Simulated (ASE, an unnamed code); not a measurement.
**Random rock-salt alloy of CaS and PbS (64 atoms): cost and accuracy of settings**

One fixed geometry of random rock-salt alloy of CaS and PbS (64 atoms) is solved on a ladder of settings. A setting counts as converged where the r.m.s. difference of forces stays under 1 % of the r.m.s. force.

Main program and level: unnamed code; Kohn-Sham DFT, PBE, PAW (set soft_2), plane waves.

## (1) The starting structure

The cell holds 64 atoms: 24 Ca, 32 S and 8 Pb. Its edges and angles: a = 11.503 Å, b = 11.503 Å, c = 11.503 Å, α = 90.0°, β = 90.0°, γ = 90.0°. It derives from CaS (rock-salt) and PbS, repeated 2×2×2. Rock-salt CaS, 2 x 2 x 2 conventional cells, 8 of 32 Ca sites given to Pb at random (x = 0.250), lattice by Vegard's rule (a = 5.752 Å); not relaxed, displaced by a Gaussian of 0.02 Å.

What the set-up can't give: The host structure and its lattice constant were typed by rule, without a check against the phase diagram. Only the Γ point is sampled in the main run, in a cell whose shortest periodic width is 12 Å. Spin–orbit coupling is left out, which matters for the levels of the heavy elements.

## (2) Plane-wave single point

The first run fixes the reference, at a cutoff of 420 eV.

Input file input.yaml:

```yaml
crystal:
  lattice:
    - [11.503, 0.0, 0.0]
    - [0.0, 11.503, 0.0]
    - [0.0, 0.0, 11.503]
  atoms:
    - { symbol: Ca, position: [0.00096, 0.00458, 0.00048] }
    - { symbol: S, position: [0.25057, 0.00289, 0.99925] }
    - { symbol: Pb, position: [0.9997, 0.25123, 0.24903] }
    - { symbol: S, position: [0.25231, 0.24831, 0.24741] }
    - { symbol: Ca, position: [0.24917, 0.99898, 0.25242] }
    - { symbol: S, position: [0.99996, 0.99994, 0.24783] }
    - { symbol: Ca, position: [0.24804, 0.24855, 0.00027] }
    - { symbol: S, position: [0.00121, 0.24888, 0.00083] }
    - { symbol: Pb, position: [0.00229, 0.00012, 0.49935] }
    - { symbol: S, position: [0.24721, 0.99748, 0.49757] }
    - { symbol: Ca, position: [0.9984, 0.24933, 0.75013] }
    - { symbol: S, position: [0.24641, 0.24995, 0.74901] }
    - { symbol: Ca, position: [0.25041, 0.00165, 0.74648] }
    - { symbol: S, position: [0.99887, 0.99973, 0.74991] }
    - { symbol: Pb, position: [0.25172, 0.25072, 0.50043] }
    - { symbol: S, position: [0.00104, 0.25008, 0.50122] }
    - { symbol: Ca, position: [0.00042, 0.49684, 0.0013] }
    - { symbol: S, position: [0.24843, 0.50145, 0.99699] }
    - { symbol: Ca, position: [0.99688, 0.74817, 0.25052] }
    - { symbol: S, position: [0.25248, 0.74835, 0.25108] }
    - { symbol: Ca, position: [0.24894, 0.49908, 0.25163] }
    - { symbol: S, position: [0.00387, 0.4995, 0.2518] }
    - { symbol: Pb, position: [0.25042, 0.75164, 0.99924] }
    - { symbol: S, position: [0.99944, 0.75404, 0.00068] }
    - { symbol: Pb, position: [0.99778, 0.49968, 0.49693] }
    - { symbol: S, position: [0.25475, 0.49898, 0.50016] }
    - { symbol: Ca, position: [0.99893, 0.74961, 0.7523] }
    - { symbol: S, position: [0.24689, 0.75099, 0.7495] }
    - { symbol: Ca, position: [0.25065, 0.49863, 0.75006] }
    - { symbol: S, position: [0.99834, 0.49714, 0.74818] }
    - { symbol: Ca, position: [0.25008, 0.75086, 0.49926] }
    - { symbol: S, position: [0.9998, 0.75027, 0.50004] }
    - { symbol: Ca, position: [0.50175, 0.00125, 0.99953] }
    - { symbol: S, position: [0.74805, 0.99878, 0.99983] }
    - { symbol: Pb, position: [0.49901, 0.24822, 0.25107] }
    - { symbol: S, position: [0.74997, 0.25116, 0.24881] }
    - { symbol: Ca, position: [0.74788, 0.00061, 0.25098] }
    - { symbol: S, position: [0.50004, 0.00102, 0.24817] }
    - { symbol: Ca, position: [0.74861, 0.2499, 0.00124] }
    - { symbol: S, position: [0.49837, 0.25109, 0.00213] }
    - { symbol: Ca, position: [0.50017, 0.99891, 0.49738] }
    - { symbol: S, position: [0.75149, 0.99784, 0.50091] }
    - { symbol: Ca, position: [0.49895, 0.24863, 0.75128] }
    - { symbol: S, position: [0.75262, 0.25098, 0.752] }
    - { symbol: Ca, position: [0.74821, 0.00071, 0.75106] }
    - { symbol: S, position: [0.5003, 0.00047, 0.74826] }
    - { symbol: Ca, position: [0.74791, 0.25117, 0.49953] }
    - { symbol: S, position: [0.49785, 0.25045, 0.4988] }
    - { symbol: Ca, position: [0.50131, 0.49789, 0.99861] }
    - { symbol: S, position: [0.75094, 0.4999, 0.00088] }
    - { symbol: Ca, position: [0.50133, 0.75022, 0.25211] }
    - { symbol: S, position: [0.74849, 0.74964, 0.2486] }
    - { symbol: Pb, position: [0.74815, 0.49688, 0.24976] }
    - { symbol: S, position: [0.49615, 0.50336, 0.24813] }
    - { symbol: Ca, position: [0.75376, 0.74828, 0.00298] }
    - { symbol: S, position: [0.49885, 0.75058, 0.00218] }
    - { symbol: Ca, position: [0.49972, 0.50083, 0.50088] }
    - { symbol: S, position: [0.75205, 0.49922, 0.49936] }
    - { symbol: Ca, position: [0.50236, 0.74969, 0.74988] }
    - { symbol: S, position: [0.75101, 0.74823, 0.74939] }
    - { symbol: Pb, position: [0.75252, 0.49989, 0.74778] }
    - { symbol: S, position: [0.50095, 0.50061, 0.74788] }
    - { symbol: Ca, position: [0.74894, 0.75226, 0.49997] }
    - { symbol: S, position: [0.50125, 0.74731, 0.50004] }
kpoints:
  mp_grid: { grid: [1, 1, 1] }
hamiltonian:
  xc: pbe
scf:
  occupations: { method: fermi_dirac, width: 0.05 }
output:
  forces: true
  stress: true
  populations: intrinsic
  dos:
    method: { smearing: { sigma: 0.15 } }
    de: 0.1
    projected: { site_lists: { Ca: [Ca], Pb: [Pb], S: [S] } }
  eigenvalues: true
  write_density: true
  write_potential: true
  volumetric_format: npy
```

Command:

```
$ dft run input.yaml --threads 8 --pin off --max-ram 15872MiB --backend cpu --events-out ev --progress --plain --runs-dir out
```

Numbers of over 12 decimals in the logs are rounded to 6 here.

Log:

```text
Engine: dft, aarch64-unknown-linux-gnu
Pseudopotentials: kind: paw
Pseudopotential: Ca, paw, valence charge 10, recommended cutoff 420 eV (normal), Ca.paw
Pseudopotential: S, paw, valence charge 6, recommended cutoff 420 eV (normal), S.paw
Pseudopotential: Pb, paw, valence charge 14, recommended cutoff 420 eV (normal), Pb.paw
[... 5 lines on functional and potentials left out ...]
Crystal: 64 atoms, lattice volume = 1522.066 Å³
Basis set: ecut = 420 eV, 29711 PW (Γ), exchange–correlation on 160×160×160 points (8 copies of the dense FFT grid, shifted against one another)
Bands: 336, of which v1, the nominal top of the filled ones, is band 272 counted from 1 (271 counted from 0)
Symmetry: 1 space group operations
Space group: P1 (ITA 1), of the structure as read, at distance tolerance 1.2e-4 Å
k-points: 1
[... 7 lines on functional and potentials left out ...]
Initial density: superposition of atomic densities (neutral atoms: chi_scale 0, normalization atom), corrected by the library's trained network
Initial wavefunctions: pseudopotential atomic-orbital guess
Functional: x = pbe(κ = 0.804, μ = 0.219515), c = pbe(β = 0.066725)
SCF iter   1: F=—  HF=-167831.946974 eV  |F-HF|=—  |Δ(HF+E_count)|=         —  Δρ=3.24e-3  dr2=1.97e-1  ethr=1.77e-3  ⟨swp⟩=12.0  Hψ=1818  notcnv=0  defer=17
preconditioner: auto → Resta (q_TF=auto, 2.298 Å⁻¹)  ε∞=3.6  [insulator: Δε(μ)=1.963 eV  Ē_g=11.107 eV  σ=0.050 eV  W_gap=1.00  n_scr=304 (ndim 8)  ℏωp=17.9 eV  f_vac=0.000  D(μ)=0.00/eV (n_scr^D=0)  ε∞_Penn≈3.6]
SCF iter   2: F=—  HF=-167831.922368 eV  |F-HF|=—  |Δ(HF+E_count)|=   2.46e-2  Δρ=1.63e-3  dr2=3.67e-2  ethr=3.63e-5  ⟨swp⟩=2.0  Hψ=522  notcnv=0  defer=38
SCF iter   3: F=—  HF=-167831.919886 eV  |F-HF|=—  |Δ(HF+E_count)|=   2.48e-3  Δρ=4.61e-4  dr2=3.54e-3  ethr=6.75e-6  ⟨swp⟩=2.0  Hψ=384  notcnv=0  defer=38
SCF iter   4: F=—  HF=-167831.920082 eV  |F-HF|=—  |Δ(HF+E_count)|=   1.95e-4  Δρ=9.02e-5  dr2=2.16e-4  ethr=6.51e-7  ⟨swp⟩=2.0  Hψ=461  notcnv=0  defer=38
SCF iter   5: F=—  HF=-167831.920050 eV  |F-HF|=—  |Δ(HF+E_count)|=   3.18e-5  Δρ=3.25e-5  dr2=1.98e-5  ethr=3.97e-8  ⟨swp⟩=3.0  Hψ=473  notcnv=0  defer=38
SCF iter   6: F=—  HF=-167831.924135 eV  |F-HF|=—  |Δ(HF+E_count)|=   4.08e-3  Δρ=9.72e-6  dr2=2.48e-6  ethr=3.64e-9  ⟨swp⟩=3.0  Hψ=558  notcnv=0  defer=38
SCF iter   7: F=—  HF=-167831.924135 eV  |F-HF|=—  |Δ(HF+E_count)|=   7.36e-7  Δρ=3.29e-6  dr2=1.63e-7  ethr=4.55e-10  ⟨swp⟩=3.0  Hψ=460  notcnv=0  defer=38
SCF iter   8: F=-167831.924135 eV  HF=-167831.924135 eV  |F-HF|=7.10e-9  |Δ(HF+E_count)|=   1.89e-7  Δρ=8.74e-7  dr2=2.12e-8  ethr=1.84e-11  ⟨swp⟩=21.0  Hψ=3000  notcnv=0
SCF 1 converged in 8 iterations: F = -167831.924135 eV  dr2 = 2.12e-8
  greatest PAW one-centre occupation: 0.995 electrons in one spin orbital (limit 2), on the Ca atom at site 6 (counted from 0), in its partial waves of l = 0
SCF converged after 8 iterations
Free energy (F): -167831.924135 eV
Harris-Foulkes:  -167831.924135 eV  (|F-HF|=7.10e-9)
Internal energy: -167831.924135 eV  (E = F + TS)
E sigma→0 (E₀):  -167831.924135 eV
Entropy (-TS):   -0.000000 eV (-0.000 meV/atom)
Fermi energy:    8.111553 eV
--- Per-component energies (eV) ---
  E_band       = -3659.499291
  E_kinetic    = 12438.497950
  E_local      = -30051.965177  (includes V_loc(G=0)·N_el)
  E_nonlocal   = 5228.596455
  E_hartree    = 10551.500559
  E_xc         = -8221.102177
  E_vxc        = -8034.185744  (∫ρ·V_xc dr)
  E_paw        = -123031.189234  (= ΣΔE_a)
  E_vpaw       = -4343.441187  (= ΣTr[D̂ρ^β])
  E_aug_tail   = 0.000302  (compensation charges beyond the density's cutoff)
  E_ewald      = -34746.262813
  E_smearing   = -0.000000  (= −TS)
  E_closure    = 0.000000  (closes the sum)
  Σ components = -167831.924135   (vs F -167831.924135, Δ=0.00e0)
--- Forces (eV/Å), atoms counted from 1 ---
  atom   1  Ca    -0.03914220    -0.25546412    -0.04926226
  atom   2  S      0.03423354     0.46800262    -0.00174840
  atom   3  Pb     0.10180028    -0.19103669     0.17192255
  atom   4  S     -0.16334179     0.05813087    -0.46557739
  atom   5  Ca    -0.01042455     0.00405331    -0.23184104
  atom   6  S     -0.05835118    -0.46005357    -0.40081161
  atom   7  Ca     0.11317781     0.09866753     0.00463420
  atom   8  S     -0.15861222     0.13432092    -0.50796336
  atom   9  Pb    -0.22384153    -0.07793878     0.02149853
  atom  10  S      0.79520126    -0.42682601     0.08179998
  atom  11  Ca     0.06206509    -0.03272712    -0.09918209
  atom  12  S      0.18857570    -0.03752643     0.55850604
  atom  13  Ca    -0.07943292    -0.10689071     0.17252100
  atom  14  S      0.06376572     0.05177531     0.48075056
[...]
atom  63  Ca     0.14999652    -0.14025414    -0.00284534
  atom  64  S      0.00354982     0.18716123     0.06115619
  max |Σ_I F_I| component: 9.30e-5 eV/Å
--- Stress (GPa, compression-positive) ---
        2.000876      -0.003275      -0.004969
       -0.003275       2.032738       0.002030
       -0.004969       0.002030       2.017553
  P = ⅓ Tr σ = 2.0171 GPa (20.171 kbar)
--- Band table (eV) ---
  k-point 0: bands = ["-33.1093", "-33.0957", "-33.0934", "-33.0866", [... 320 levels ...], "11.5754", "11.5814", "11.6035", "11.6211", "11.6314", "11.6419", "11.6634", "11.6671", "11.6796", "11.7037", "11.7089", "11.7099"]
--- intrinsic populations: 64 sites ---
  site symbol       q [e]
     0     Ca      8.4476
     1      S      7.3621
     2     Pb     13.5868
[...]
63      S      7.5656
  spilling = 0.000000 (of n_electrons = 544.000000)
```

Run time: 20 s. Hardware: 8 threads of Arm Neoverse N1, shared host; peak memory 1.8 GiB; 2.3 min of CPU time.

Read from the output:

```
free energy                                      : -167831.9241 eV
free energy per atom                             : -2622.3738 eV/atom
SCF cycles                                       : 8
pressure                                         : 2.017 GPa
r.m.s. force component                           : 0.2621 eV/Å
longest force                                    : 1.013 eV/Å
Fermi energy                                     : 8.112 eV
gap (highest filled to lowest empty level) : 1.895 eV
```

The r.m.s. force component of 0.26 eV/Å and the pressure of 2.0 GPa set the scale for the differences below.

## (3) K-mesh 2×2×2

A denser mesh tests the sampling of the Brillouin zone.

input.yaml, the sections that differ from step 2:

```yaml
kpoints:
  mp_grid: { grid: [2, 2, 2] }
output:
  forces: true
  stress: true
  populations: true
  dos:
    method: { smearing: { sigma: 0.1 } }
    de: 0.1
    projected: { site_lists: { Ca: [Ca], Pb: [Pb], S: [S] } }
  eigenvalues: true
# crystal, hamiltonian, scf: as in step 2
```

Log:

```text
[...]
Crystal: 64 atoms, lattice volume = 1522.066 Å³
Basis set: ecut = 420 eV, 29711 PW (Γ), exchange–correlation on 160×160×160 points (8 copies of the dense FFT grid, shifted against one another)
Bands: 336, of which v1, the nominal top of the filled ones, is band 272 counted from 1 (271 counted from 0)
Symmetry: 1 space group operations
[...]
k-points: 8
[...]
SCF iter   1: F=—  HF=-167832.549303 eV  |F-HF|=—  |Δ(HF+E_count)|=         —  Δρ=8.83e-4  dr2=2.84e-2  ethr=1.77e-3  ⟨swp⟩=12.4  Hψ=15164  notcnv=0  defer=98
[...]
SCF iter   6: F=—  HF=-167832.571103 eV  |F-HF|=—  |Δ(HF+E_count)|=   2.81e-6  Δρ=3.95e-6  dr2=4.97e-7  ethr=6.67e-10  ⟨swp⟩=2.0  Hψ=4234  notcnv=0  defer=193
SCF iter   7: F=-167832.571103 eV  HF=-167832.571103 eV  |F-HF|=5.53e-9  |Δ(HF+E_count)|=   5.45e-8  Δρ=1.21e-6  dr2=3.18e-8  ethr=1.84e-11  ⟨swp⟩=17.5  Hψ=17018  notcnv=0
SCF 1 converged in 7 iterations: F = -167832.571103 eV  dr2 = 3.18e-8
[...]
SCF converged after 7 iterations
Free energy (F): -167832.571103 eV
[...]
Internal energy: -167832.571103 eV  (E = F + TS)
E sigma→0 (E₀):  -167832.571103 eV
Entropy (-TS):   -0.000000 eV (-0.000 meV/atom)
Fermi energy:    8.148987 eV
[...]
Σ components = -167832.571103   (vs F -167832.571103, Δ=0.00e0)
--- Forces (eV/Å), atoms counted from 1 ---
  atom   1  Ca    -0.03437221    -0.24115139    -0.04862692
  atom   2  S      0.02733189     0.41592130    -0.00887150
  atom   3  Pb     0.09840509    -0.17797569     0.12021056
  atom   4  S     -0.16905022     0.04935183    -0.41233034
[...]
atom  64  S     -0.01495274     0.19653810     0.05036907
  max |Σ_I F_I| component: 6.48e-5 eV/Å
--- Stress (GPa, compression-positive) ---
        1.821744      -0.002255      -0.006983
       -0.002255       1.800430       0.002220
       -0.006983       0.002220       1.799152
  P = ⅓ Tr σ = 1.8071 GPa (18.071 kbar)
--- Band table (eV; the first three rows and the last of 8) ---
[...]
--- Löwdin populations: 64 sites ---
  site symbol       q [e]
     0     Ca      8.4291
     1      S      7.1423
     2     Pb     13.5603
[...]
63      S      7.2871
  spilling = 0.013151 (of n_electrons = 544.000000)
```

Run time: 2.7 min. Hardware: 8 threads; peak memory 12 GiB; 20 min of CPU time.

The program notes that it cut back its work space to fit the memory limit.

Forces differ from the reference by 24 meV/Å r.m.s., 9.1 % of their size, far over a tolerance of 1 %; the energy by -10 meV/atom, the pressure by -0.21 GPa and the gap by -0.048 eV. It took 2.7 min and 7 cycles; the reference's time can't be set against it, since the two runs asked for unlike analyses. This is the tighter run, so the reference isn't converged in this setting (nor is this run shown to be).

## (4) JTH PAW set (1800 eV)

Another set of potentials is tried, to see how much of the result hangs on them. Both sets freeze the same number of core electrons. Besides, the cutoff goes from 420 to 1800 eV.

This step: Kohn-Sham DFT, PBE, PAW (jth set), plane waves (unnamed code).

input.yaml, the sections that differ from step 3:

```yaml
kpoints:
  mp_grid: { grid: [1, 1, 1] }
hamiltonian:
  xc: pbe
  pseudopotentials: { kind: paw, source: jth }
output:
  forces: true
  stress: true
  populations: intrinsic
  dos:
    method: { smearing: { sigma: 0.08 } }
    de: 0.1
    projected: { site_lists: { Ca: [Ca], Pb: [Pb], S: [S] } }
  eigenvalues: true
# crystal, scf: as in step 3
```

Log:

```text
Warning: <dir> the checks of this Ca dataset prove no rule for summing its radial tables, as where they were carried onto another mesh than they were made on, and Gregory's rule is taken, under which a leading mesh point left out moves its sums only by what lay on the interval it spanned. [...]
Warning: <dir> the checks of this S dataset prove no rule for summing its radial tables, as where they were carried onto another mesh than they were made on, and Gregory's rule is taken, under which a leading mesh point left out moves its sums only by what lay on the interval it spanned. [...]
Warning: <dir> the checks of this Pb dataset prove no rule for summing its radial tables, as where they were carried onto another mesh than they were made on, and Gregory's rule is taken, under which a leading mesh point left out moves its sums only by what lay on the interval it spanned. [...]
[...]
Crystal: 64 atoms, lattice volume = 1522.066 Å³
Basis set: ecut = 1800 eV, 263787 PW (Γ), exchange–correlation on 320×320×320 points (8 copies of the dense FFT grid, shifted against one another)
Bands: 336, of which v1, the nominal top of the filled ones, is band 272 counted from 1 (271 counted from 0)
Symmetry: 1 space group operations
[...]
k-points: 1
[...]
SCF iter   1: F=—  HF=-167410.468317 eV  |F-HF|=—  |Δ(HF+E_count)|=         —  Δρ=8.95e-2  dr2=7.62e2  ethr=3.10e-3  ⟨swp⟩=10.0  Hψ=2205  notcnv=0
[...]
SCF iter  11: F=—  HF=-167325.768622 eV  |F-HF|=—  |Δ(HF+E_count)|=   1.96e-7  Δρ=2.40e-6  dr2=1.50e-7  ethr=2.39e-10  ⟨swp⟩=3.0  Hψ=513  notcnv=0  defer=51
SCF iter  12: F=-167325.768622 eV  HF=-167325.768622 eV  |F-HF|=2.68e-9  |Δ(HF+E_count)|=   1.44e-8  Δρ=6.64e-7  dr2=7.77e-9  ethr=1.84e-11  ⟨swp⟩=32.0  Hψ=4103  notcnv=0
SCF 1 converged in 12 iterations: F = -167325.768622 eV  dr2 = 7.77e-9
[...]
SCF converged after 12 iterations
Free energy (F): -167325.768622 eV
[...]
Internal energy: -167325.768622 eV  (E = F + TS)
E sigma→0 (E₀):  -167325.768622 eV
Entropy (-TS):   -0.000000 eV (-0.000 meV/atom)
Fermi energy:    8.090097 eV
[...]
Σ components = -167325.768622   (vs F -167325.768622, Δ=0.00e0)
--- Forces (eV/Å), atoms counted from 1 ---
  atom   1  Ca    -0.03914296    -0.25535537    -0.04923781
  atom   2  S      0.03433717     0.47302207    -0.00166346
  atom   3  Pb     0.10231429    -0.19201104     0.17304435
  atom   4  S     -0.16440167     0.05818916    -0.47015361
[...]
atom  64  S      0.00372402     0.18705796     0.06113609
  max |Σ_I F_I| component: 1.69e-5 eV/Å
--- Stress (GPa, compression-positive) ---
        2.014127      -0.003278      -0.004980
       -0.003278       2.046305       0.002058
       -0.004980       0.002058       2.031108
  P = ⅓ Tr σ = 2.0305 GPa (20.305 kbar)
--- Band table (eV) ---
[...]
--- intrinsic populations: 64 sites ---
  site symbol       q [e]
     0     Ca      8.4412
     1      S      7.3673
     2     Pb     13.5888
[...]
63      S      7.5733
  spilling = 0.000000 (of n_electrons = 544.000000)
```

The job ended after 3.4 min (8 threads; peak memory 14 GiB; 26 min of CPU time).

Notices of the run: radial quadrature taken.

Keys that differ from the reference: hamiltonian.pseudopotentials.kind = "paw" and hamiltonian.pseudopotentials.source = "jth".

Forces differ from the reference by 2.2 meV/Å r.m.s., 0.85 % of their size; the gap by +0.0079 eV. It took 3.4 min and 12 cycles; the reference's time can't be set against it, since the two runs asked for unlike analyses.

(Continued in part 2 of 3.)

[Logs are printed without paths, hosts, clocks, repeated set-up lines and the standing remarks that a program may print on its own settings, such as how far it seeks lower states.]

[Hosts, paths, dates, database ids (printed as entryN), source tags and the programs' standing remarks are cut or masked in the printed files.]
